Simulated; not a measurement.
**What other settings do to the phonons of TiO2 monolayer (1T)**

Wanted: the effect of changed and faulty phonon settings on TiO2 monolayer (1T).

Method: DFT PBE, scalar-relativistic, plane waves, PAW.

### 1. Set-up

The cell holds 3 atoms: 1 Ti and 2 O. Cell: a = 2.989 Å, b = 2.989 Å, c = 28.308 Å, α = 90.0°, β = 90.0°, γ = 120.0°. Vacuum lies along c.

### 2. Linear response at the zone centre

The cell comes from relaxations at this level that are not shown. The zone centre comes first: it holds the modes that light can see, as far as symmetry allows. The response to a homogeneous field gives the Born charges and the dielectric tensor, and its change with displacement the Raman tensors.

Contents of input.yaml:

```yaml
crystal:
  lattice:
    - [2.9894192626, 0.0, 0.0]
    - [-1.4947096313, 2.588913024, 0.0]
    - [0.0, 0.0, 28.308]
  atoms:
    - { symbol: Ti, position: [0.0, 0.0, 0.3532570298] }
    - { symbol: O, position: [0.3333333333, 0.6666666667, 0.3873407215] }
    - { symbol: O, position: [0.6666666667, 0.3333333333, 0.3191733381] }
  periodic: [true, true, false]
kpoints:
  mp_grid: { grid: [12, 12, 1] }
hamiltonian:
  xc: pbe
scf:
  occupations: { method: fixed }
output:
  eigenvalues: true
phonons:
  method: dfpt
  dielectric: true
  raman: true
```

The run is started by

```console
$ dft run input.yaml --threads 8 --pin off --max-ram 14336MiB --backend cpu --events-out ev --progress --plain --runs-dir out
```

Numbers of over 12 decimals in the logs are rounded to 6 here.

What it wrote:

```text
Warning: phonons.dielectric: true without phonons.rigid_motions: the static dielectric tensor ε⁰ will be withheld (ε∞, Z* and the rows of modes are given); for a crystal or a slab, whose only rigid motions are the translations, set phonons.rigid_motions: translations
Warning: crystal.symmetry: narrowed to the stabiliser of the run's FFT grids — unitary ops 12 → 6. A phonons.method: dfpt run fills in the rows of the dynamical matrix that it does not solve by its symmetry operations, which is exact only for operations that map its FFT grids onto themselves: filled in by any other, the frequencies could depend on the order in which like atoms are typed, or, by more than the grids' own error, on where the crystal sits among the grids' points. Excluded: 6 operations. The run can therefore solve more perturbations, solve them on more k-points, or both, and cost more. [rest of the remark cut]
Engine: dft, aarch64-unknown-linux-gnu
Pseudopotentials: kind: paw
Pseudopotential: Ti, paw, valence charge 12, recommended cutoff 420 eV (normal), Ti.paw
Pseudopotential: O, paw, valence charge 6, recommended cutoff 420 eV (normal), O.paw
Functional definition: PBE
  parameter kappa = 0.804
  parameter beta = 0.066725
  exchange = pbe_x(kappa = kappa, mu = beta*pi^2/3)
  correlation = pbe_c(beta = beta)
Crystal: 3 atoms, lattice volume = 219.085 Å³
Basis set: ecut = 420 eV, 4187 PW (Γ), exchange–correlation on 40×40×384 points (8 copies of the dense FFT grid, shifted against one another)
Bands: 16, of which v1, the nominal top of the filled ones, is band 12 counted from 1 (11 counted from 0)
Symmetry: 12 space group operations
k-points: 43 of 144 (irreducible under 2 space group operations, time reversal used)
Non-local potential: Ti, projectors of the file, l = 0: 3, l = 1: 2, l = 2: 3, l = 3: 1
Non-local potential: O, projectors of the file, l = 0: 2, l = 1: 2, l = 2: 1
PAW form: soft (Blöchl's): semilocal exchange-correlation on the pseudo side does not see the compensation charge
PAW one-centre angular grid: Ti, 590 points (default); XC on 64 Gauss nodes
PAW one-centre angular grid: O, 110 points (default); XC on 64 Gauss nodes
Initial density: superposition of atomic densities (neutral atoms: chi_scale 0, normalization atom), corrected by the library's trained network
Initial wavefunctions: pseudopotential atomic-orbital guess
Functional: x = pbe(κ = 0.804, μ = 0.219515), c = pbe(β = 0.066725)
SCF iter   1: F=—  HF=-3638.318531 eV  |F-HF|=—  |Δ(HF+E_count)|=         —  Δρ=2.17e-3  dr2=3.85e-3  ethr=1.77e-3  ⟨swp⟩=6.3  Hψ=4175  notcnv=0  defer=64
preconditioner: auto → none  [insulator: Δε(μ)=2.711 eV  Ē_g=9.918 eV  n_scr=16 (ndim 8)  ℏωp=10.0 eV  f_vac=0.824  ε∞_Penn≈2.0]
SCF iter   2: F=—  HF=-3638.318627 eV  |F-HF|=—  |Δ(HF+E_count)|=   9.66e-5  Δρ=1.55e-3  dr2=4.26e-3  ethr=1.61e-5  ⟨swp⟩=4.5  Hψ=2148  notcnv=0  defer=86
SCF iter   3: F=—  HF=-3638.318525 eV  |F-HF|=—  |Δ(HF+E_count)|=   1.03e-4  Δρ=1.18e-3  dr2=2.83e-3  ethr=1.61e-5  ⟨swp⟩=3.5  Hψ=1412  notcnv=0  defer=85
SCF iter   4: F=—  HF=-3638.318251 eV  |F-HF|=—  |Δ(HF+E_count)|=   2.74e-4  Δρ=2.94e-4  dr2=1.47e-4  ethr=1.18e-5  ⟨swp⟩=2.5  Hψ=1056  notcnv=0  defer=85
SCF iter   5: F=—  HF=-3638.318315 eV  |F-HF|=—  |Δ(HF+E_count)|=   6.36e-5  Δρ=5.90e-5  dr2=4.56e-6  ethr=6.13e-7  ⟨swp⟩=3.2  Hψ=1428  notcnv=0  defer=85
SCF iter   6: F=—  HF=-3638.318317 eV  |F-HF|=—  |Δ(HF+E_count)|=   2.85e-6  Δρ=2.81e-5  dr2=1.09e-6  ethr=1.90e-8  ⟨swp⟩=3.2  Hψ=1266  notcnv=0  defer=85
SCF iter   7: F=—  HF=-3638.318387 eV  |F-HF|=—  |Δ(HF+E_count)|=   7.00e-5  Δρ=3.97e-6  dr2=2.29e-8  ethr=4.53e-9  ⟨swp⟩=3.2  Hψ=1394  notcnv=0  defer=85
SCF iter   8: F=—  HF=-3638.318387 eV  |F-HF|=—  |Δ(HF+E_count)|=   1.69e-9  Δρ=1.73e-6  dr2=4.71e-9  ethr=9.54e-11  ⟨swp⟩=3.3  Hψ=1404  notcnv=0  defer=84
SCF iter   9: F=-3638.318387 eV  HF=-3638.318387 eV  |F-HF|=5.55e-11  |Δ(HF+E_count)|=  1.98e-10  Δρ=1.84e-7  dr2=3.42e-11  ethr=1.00e-12  ⟨swp⟩=17.1  Hψ=7107  notcnv=0
SCF 1 converged in 9 iterations: F = -3638.318387 eV  dr2 = 3.42e-11
  greatest PAW one-centre occupation: 0.999 electrons in one spin orbital (limit 2), on the Ti atom at site 0 (counted from 0), in its partial waves of l = 0
DFPT response loops at Γ: preconditioner auto → none (the input reference at scf.mixing.eps_inf says where Resta's filter doesn't serve); β = 0.50; Broyden in place of MSR1
── the response to a field inside a basis, on 18×18×2 k-points: an SCF that follows is theirs, and a resumed run solves both again ──
Bands: 13, of which v1, the nominal top of the filled ones, is band 12 counted from 1 (11 counted from 0)
k-points: 171 of 648 (irreducible under 2 space group operations, time reversal used)
Initial density: handed on by an earlier stage of this run
Initial wavefunctions: pseudopotential atomic-orbital guess (no wavefunctions were taken with the density)
Eigensolver: Dense (171 Hₖ)
SCF iter   1: F=—  HF=-3638.319089 eV  |F-HF|=—  |Δ(HF+E_count)|=         —  Δρ=1.78e-4  dr2=1.38e-5  ethr=1.00e-1
preconditioner: auto → none  [insulator: Δε(μ)=2.721 eV  Ē_g=8.822 eV  n_scr=16 (ndim 8)  ℏωp=10.0 eV  f_vac=0.822  ε∞_Penn≈2.3]
SCF iter   2: F=—  HF=-3638.319092 eV  |F-HF|=—  |Δ(HF+E_count)|=   3.12e-6  Δρ=9.69e-5  dr2=1.50e-5  ethr=5.76e-8
SCF iter   3: F=—  HF=-3638.319094 eV  |F-HF|=—  |Δ(HF+E_count)|=   2.36e-6  Δρ=9.85e-5  dr2=1.82e-5  ethr=5.76e-8
SCF iter   4: F=—  HF=-3638.319091 eV  |F-HF|=—  |Δ(HF+E_count)|=   2.73e-6  Δρ=1.24e-5  dr2=1.13e-7  ethr=5.76e-8
SCF iter   5: F=—  HF=-3638.319092 eV  |F-HF|=—  |Δ(HF+E_count)|=   6.37e-8  Δρ=2.65e-6  dr2=3.77e-9  ethr=4.72e-10
SCF iter   6: F=-3638.319092 eV  HF=-3638.319092 eV  |F-HF|=1.09e-11  |Δ(HF+E_count)|=   4.07e-9  Δρ=1.37e-7  dr2=2.15e-11  ethr=1.57e-11
SCF 1 converged in 6 iterations: F = -3638.319092 eV  dr2 = 2.15e-11
DFPT response loops at Γ: mixed as the last ones told, above
DFPT response loops at Γ: mixed as the last ones told, above
SCF converged after 9 iterations
Free energy (F): -3638.318387 eV
Harris-Foulkes:  -3638.318387 eV  (|F-HF|=5.55e-11)
Internal energy: -3638.318387 eV  (E = F + TS)
E sigma→0 (E₀):  -3638.318387 eV
Fermi energy:    -8.307687 eV
--- Per-component energies (eV) ---
  E_band       = -597.985496
  E_kinetic    = 622.114229
  E_local      = -42782.825972  (includes V_loc(G=0)·N_el)
  E_nonlocal   = 98.328442
  E_hartree    = 21006.796737
  E_xc         = -246.083097
  E_vxc        = -311.591898  (∫ρ·V_xc dr)
  E_paw        = -1360.703543  (= ΣΔE_a)
  E_vpaw       = -237.608649  (= ΣTr[D̂ρ^β])
  E_aug_tail   = 0.005130  (compensation charges beyond the density's cutoff)
  E_ewald      = 19024.049687
  E_smearing   = -0.000000  (= −TS)
  E_closure    = -0.000000  (closes the sum)
  Σ components = -3638.318387   (vs F -3638.318387, Δ=0.00e0)
--- Band table (eV; the first three rows and the last of 43) ---
  k-point 0: bands = [... 8 lower, -11.9082, -8.9351, -8.4712, -8.4712, -5.5804, -5.5804, -3.8743, -1.3977]
  k-point 1: bands = [... 8 lower, -11.8277, -8.8789, -8.7338, -8.6256, -5.4807, -5.4140, -3.9013, -1.6472]
  k-point 2: bands = [... 8 lower, -11.5624, -9.6225, -8.9632, -8.4798, -5.3112, -5.0555, -3.9935, -2.0954]
  k-point 42: bands = [... 8 lower, -10.7830, -10.0706, -9.9237, -8.8174, -5.0955, -4.4874, -4.3766, -2.0475]
--- Phonons (Γ-DFPT): 6 representative perturbations + reference, on 43 of 144 k-points (Σ response iterations 29) ---
  ASR residual: 2.272e-4 → 0.000e0 eV/Å²; symmetrization residual: 1.473e-5 eV/Å²
  The last average, over the group as it would stand without the narrowing to the FFT grids, took up to 3.588e-6 eV/Å² of the zone centre's force constants
  ASR residual per site (eV/Å²): 6.95e-5 2.23e-4 2.27e-4
  Γ frequencies (cm⁻¹): 0.00 0.00 0.00 113.24 113.24 480.22 480.22 576.97 617.41
  ε∞ (high-frequency dielectric tensor):
        2.005440     0.000000     0.000000
        0.000000     2.005440     0.000000
        0.000000     0.000000     1.106299
  α∞ (the layer's polarisability for a field applied outside it; Å, Gaussian; ε∞ is over the cell's 28.308 Å):
        2.264934     0.000000     0.000000
        0.000000     2.264934     0.000000
        0.000000     0.000000     0.239457
  ε⁰ (static dielectric tensor): not given — the deck does not say what the cell's rigid motions are, and on a molecule in a box or a wire the rigid rotations would enter the sum over the modes at Γ. For a crystal or a slab, whose only rigid motions are the translations, set phonons.rigid_motions: translations.
  Born effective charges Z* (e; rows j = field, columns β = displacement):
    site 0:
         7.03189    0.00000   -0.00000
        -0.00000    7.03189    0.00000
         0.00000    0.00000    0.69794
    site 1:
        -3.51594    0.00000    0.00000
         0.00000   -3.51594   -0.00000
        -0.00000   -0.00000   -0.34897
    site 2:
        -3.51594   -0.00000    0.00000
         0.00000   -3.51594   -0.00000
         0.00000   -0.00000   -0.34897
  Z* charge neutrality: 1.768e-3 e pre-enforcement
  solved inside a basis spanned on kpoints, on 18×18×2 k-points: ε∞ is read to err by 4.7e-3, Z* by 2.5e-2 e (field_mesh: kpoints solves on kpoints); Z* is corrected for what the basis lacks
  Raman tensors (in the event stream and the table raman_tensors.tsv): an entry may err by 1.0e-1 Å², one of the second-order susceptibility by 3.3e-21 pm/V (basis, points and sum rule); their sum over the sites missed zero by 1.776e-15 Å² ahead of its enforcement
  optical modes at Γ without the LO–TO term, one row a degenerate level:
      ω (cm⁻¹)  modes    IR ((D/Å)²/amu)  static Raman (Å⁴/amu)  depolarisation
        113.24      2           118.9689                 0.0000               —
        480.22      2             0.0000               205.2209           0.750
        576.97      1             0.0000                85.6685           0.098
        617.41      1             0.5860                 0.0000               —
```

Run time: 2.2 min. Hardware: 8 threads of Arm Neoverse V2, shared host; peak memory 2.8 GiB; 17 min of CPU time.

In the SCF lines HF is the Harris–Foulkes energy and dr2 the Hartree energy of the density residual, in eV; the loop may stop once dr2 is under the threshold and the program's other checks hold. Hψ counts applications of the Hamiltonian.

Numbers from this step:

| Property | Result |
| --- | --- |
| gap on the k-mesh | 2.727 eV |
| sum-rule residual before enforcement | 2.27e-4 eV/Å² |
| miss of the charge sum rule | 0.001768 e |
| estimated error of the dielectric tensor | 0.004736 |
| estimated error of the Born charges | 0.02503 e |
| point group | -3m |
| area per atom | 2.58 Å² |
| highest optical mode at the zone centre (no LO-TO term) | 617.4 cm⁻¹ |
| lowest optical zone-centre mode | 113.2 cm⁻¹ |
| largest Born charge (third of the trace) | 4.921 e |

Without the LO-TO term. Patterns of degenerate modes are one choice out of their space. The modes at Γ (shares of kinetic energy by element, %):

```
mode  frequency (cm⁻¹)  symmetry  Ti %  O %
   1               0.0  acoustic    60   40
   2               0.0  acoustic    60   40
   3               0.0  acoustic    60   40
   4             113.2        Eu    40   60
   5             113.2        Eu    40   60
   6             480.2        Eg     0  100
   7             480.2        Eg     0  100
   8             577.0       A1g     0  100
   9             617.4       A2u    40   60
```

Displacements in mode 5 (113.2 cm⁻¹), the largest set to 1:
```
Ti1  0.00  0.67  0.00
O2   0.00 -1.00  0.00
O3   0.00 -1.00  0.00
```

Displacements in mode 8 (577.0 cm⁻¹), the largest set to 1:
```
Ti1  0.00  0.00  0.00
O2   0.00  0.00 -1.00
O3   0.00  0.00  1.00
```

Before it was imposed, the acoustic sum rule was missed by 2.3e-4 eV/Å² and the charge sum rule by 0.0018 e. Small misses are needed for a sound result but don't prove that mesh and cutoff are converged. The lowest optical mode is real, 113 cm⁻¹.

### 3. Phonons on a q mesh

Stability and thermal properties need the whole zone. Linear response on a 6×6×1 q mesh gives force constants as far as a supercell of that size would, and the tensors from the zone-centre run are typed in so that the long-range dipole term is interpolated apart.

input.yaml, the sections that differ from step 2:

```yaml
phonons:
  method: dfpt
  qmesh: [6, 6, 1]
  temperatures: { t_max: 1000, t_step: 50 }
  qpath:
    path:
      - [0.0, 0.0, 0.0]
      - [0.5, 0.0, 0.0]
      - [0.33333333, 0.33333333, 0.0]
      - [0.0, 0.0, 0.0]
    npoints: 10
  isolated: true
  non_analytic_term:
    high_frequency_dielectric_tensor: [[2.0054, 0.0, 0.0], [0.0, 2.0054, 0.0], [0.0, 0.0, 1.1063]]
    born_effective_charges:
      - { species: Ti, tensor: [[7.0319, 0.0, 0.0], [0.0, 7.0319, 0.0], [0.0, 0.0, 0.6979]] }
      - { species: O, tensor: [[-3.5159, 0.0, 0.0], [0.0, -3.5159, 0.0], [0.0, 0.0, -0.349]] }
      - { species: O, tensor: [[-3.5159, 0.0, 0.0], [0.0, -3.5159, 0.0], [0.0, 0.0, -0.349]] }
    source: "zone-centre run at this cell"
# crystal, kpoints, hamiltonian, scf, output: as in step 2
```

What it wrote:

```text
Warning: phonons: the dynamical matrix that this run interpolates holds no multipole term above the dipole-dipole one, and a site of this crystal is no centre of inversion, so its interpolated transverse optical and acoustic branches and sound speeds can stay off near Gamma, and the density of states and the thermodynamics with them. What a run solves at a wave vector of phonons.qpoints, Gamma apart, where the deck admits one, is free of this, and under fd what a larger phonons.supercell samples
[...]
Crystal: 3 atoms, lattice volume = 219.085 Å³
Basis set: ecut = 420 eV, 4187 PW (Γ), exchange–correlation on 40×40×384 points (8 copies of the dense FFT grid, shifted against one another)
Bands: 16, of which v1, the nominal top of the filled ones, is band 12 counted from 1 (11 counted from 0)
Symmetry: 12 space group operations
k-points: 19 of 144 (irreducible under 6 space group operations, time reversal used)
[...]
SCF iter   1: F=—  HF=-3638.318509 eV  |F-HF|=—  |Δ(HF+E_count)|=         —  Δρ=2.18e-3  dr2=4.00e-3  ethr=1.77e-3  ⟨swp⟩=6.1  Hψ=1809  notcnv=0  defer=31
[...]
SCF iter  10: F=-3638.318387 eV  HF=-3638.318387 eV  |F-HF|=3.64e-11  |Δ(HF+E_count)|=  5.46e-11  Δρ=2.49e-8  dr2=1.07e-12  ethr=1.00e-12  ⟨swp⟩=16.5  Hψ=2559  notcnv=0
SCF 1 converged in 10 iterations: F = -3638.318387 eV  dr2 = 1.07e-12
[...]
NSCF: frozen V_eff on 19 k-points
[...]
DFPT response loops at q = (0, 0, 0) (fractional): preconditioner auto → none (the input reference at scf.mixing.eps_inf says where Resta's filter doesn't serve); β = 0.50; Broyden in place of MSR1
[...]
SCF converged after 10 iterations
Free energy (F): -3638.318387 eV
[...]
Internal energy: -3638.318387 eV  (E = F + TS)
E sigma→0 (E₀):  -3638.318387 eV
Fermi energy:    -8.307678 eV
[...]
--- Band table (eV; the first three rows and the last of 19) ---
  k-point 0: bands = [... 8 lower, -11.9082, -8.9351, -8.4712, -8.4712, -5.5804, -5.5804, -3.8743, -1.3977]
  k-point 1: bands = [... 8 lower, -11.8277, -8.8789, -8.7338, -8.6256, -5.4807, -5.4140, -3.9013, -1.6472]
  k-point 2: bands = [... 8 lower, -11.5624, -9.6225, -8.9632, -8.4798, -5.3112, -5.0555, -3.9935, -2.0954]
  k-point 18: bands = [... 8 lower, -11.0600, -9.7211, -9.7211, -9.3598, -5.3714, -4.3059, -4.3059, -2.0043]
--- Phonons (Γ-DFPT): 6 representative perturbations + reference (Σ response iterations 32) ---
  ASR residual: 2.921e-5 → 0.000e0 eV/Å²; symmetrization residual: 6.528e-6 eV/Å²
[...]
ASR residual per site (eV/Å²): 2.14e-5 2.88e-5 2.92e-5
  Γ frequencies (cm⁻¹): 0.00 0.00 0.00 113.24 113.24 480.22 480.22 576.97 617.41
--- Phonons (arbitrary-q DFPT): 7 irreducible q on the 6×6×1 mesh ---
  q = [0.0000, 0.0000, 0.0000] (star 1, of the zone-centre solve; hermiticity 4.86e-7, symmetrization 4.13e-13, taken by the last average 1.22e-8): -0.00 -0.00 -0.00 113.24 113.24 480.22 480.22 576.97 617.41
  q = [0.0000, 0.1667, 0.0000] (star 6, 9 solved perturbations on 78 of 144 k-point pairs; hermiticity 4.44e-7, symmetrization 1.99e-9, taken by the last average 1.05e-7): 33.82 68.32 188.96 196.35 448.87 465.42 560.00 568.09 672.39
[...]
q = [0.1667, 0.1667, 0.0000] (star 6, 6 solved perturbations in 666 linear systems a pass and spin channel, the states on 144 of 144 k-point pairs; hermiticity 2.26e-7, symmetrization 7.01e-11, taken by the last average 4.18e-8): 37.55 103.79 280.18 297.48 383.26 452.36 538.71 551.71 665.74
[...]
sum rule: each row above includes the acoustic sum rule's correction from the zone centre's row sums; it moved no ω² by more than (0.70 cm⁻¹)²
  mesh force constants: q→R imaginary residual 1.54e-18; ASR residual 2.921e-5 → 0.000e0 eV/Å²; symmetrization residual 7.303e-15 eV/Å²
  interpolated dispersion: 31 rows × 9 modes
  density of states and harmonic sums: on the 24×24×1 q-mesh, interpolated from the force constants of a 6×6×1 supercell (with the dipole–dipole term of supplied tensors)
  largest difference from the sums on the solved wave vectors: F 7.56e-4 eV, S 1.79e-6 and C_V 1.26e-6 eV/K
  zero-point energy: 0.203421 eV/cell   skipped modes (ω ≤ 0): 40, of them read as no rigid motion or as one in doubt: 37 (6.285e-1 modes/cell left out, lowest -131.08 cm⁻¹)   left out of the sums: 7.04e-2 of the cell's modes: C_V's classical limit lies that fraction below 3 k_B per atom; for a crystal, a wire or a layer, F and S can be off by more, and a phonons.interpolated_qmesh denser along its periods is the remedy for the sampling
```

Run time: 2.6 min. Hardware: 8 threads; peak memory 1.5 GiB; 20 min of CPU time.

This step gave:

- sum-rule residual before enforcement: 2.92e-5 eV/Å²
- lowest frequency on the path: -131.1 cm⁻¹
- highest frequency on the path or at a solved wavevector: 683.7 cm⁻¹
- lowest mode on the q mesh (acoustic modes at Γ apart): -131.1 cm⁻¹

Frequencies (cm⁻¹) solved at each irreducible wavevector; negative means imaginary. Frequencies by wavevector, by row:

```
q in reciprocal lattice units  star  mode 1  mode 2  mode 3  mode 4  mode 5  mode 6  mode 7  mode 8  mode 9
                        0 0 0     1       0       0       0   113.2   113.2   480.2   480.2     577   617.4
                   0 0.1667 0     6    33.8    68.3     189   196.3   448.9   465.4     560   568.1   672.4
                   0 0.3333 0     6    45.5    70.3   255.8   306.4   421.3   432.1   515.9   556.6   665.9
                     0 -0.5 0     3    -115   -19.9   245.2     380   389.2   451.8   501.3   577.1   635.5
              0.1667 0.1667 0     6    37.5   103.8   280.2   297.5   383.3   452.4   538.7   551.7   665.7
              0.1667 0.3333 0    12  -106.4   172.8   276.8   353.4   384.9   470.6   508.3   549.3   634.7
              0.3333 0.3333 0     2  -131.1   286.5   286.5   318.6   438.7   438.7   522.2   522.2   618.2
```

Symmetry leaves 7 wavevectors to solve. The lowest mode among them, the acoustic zeros apart, lies at q = (0.333, 0.333, 0) and is imaginary, 131.1i cm⁻¹, so the energy falls along it.

### 4. Test: a path without a q mesh

The change under test: a path without a q mesh. Against the base run the input also has no typed dielectric and Born tensors and a cap on SCF iterations.

input.yaml, the sections that differ from step 3:

```yaml
scf:
  occupations: { method: fixed }
  max_iter: 80
phonons:
  method: dfpt
  qpath: { path: [[0, 0, 0], [0.5, 0, 0]], npoints: 10 }
# crystal, kpoints, hamiltonian, output: as in step 3
```

What it wrote:

```text
Error: invalid value for `phonons.qpath`: set with method: dfpt but no qmesh — the dispersion is interpolated from the force constants that qmesh's solves give; without qmesh the run has at most the zone centre's force constants, and it interpolates nothing from them; set qmesh ([4, 4, 4], say), the mesh of wave vectors that is solved, alongside qpath
```

Run time: 0.02 s. Hardware: 8 threads; peak memory 0.032 GiB.

The input was rejected at the start.

The program's message: “Error: invalid value for `phonons.qpath`: set with method: dfpt but no qmesh — the dispersion is interpolated from the force constants that qmesh's solves give; without qmesh the run has at most the z …”

The fault put into the input: a path without a q mesh.

(Continued in part 2 of 2.)

[Logs are printed without paths, hosts, clocks, repeated set-up lines and the standing remarks that a program may print on its own settings, such as how far it seeks lower states.]

[Hosts, paths, dates, database ids (printed as entryN), source tags and the programs' standing remarks are cut or masked in the printed files.]
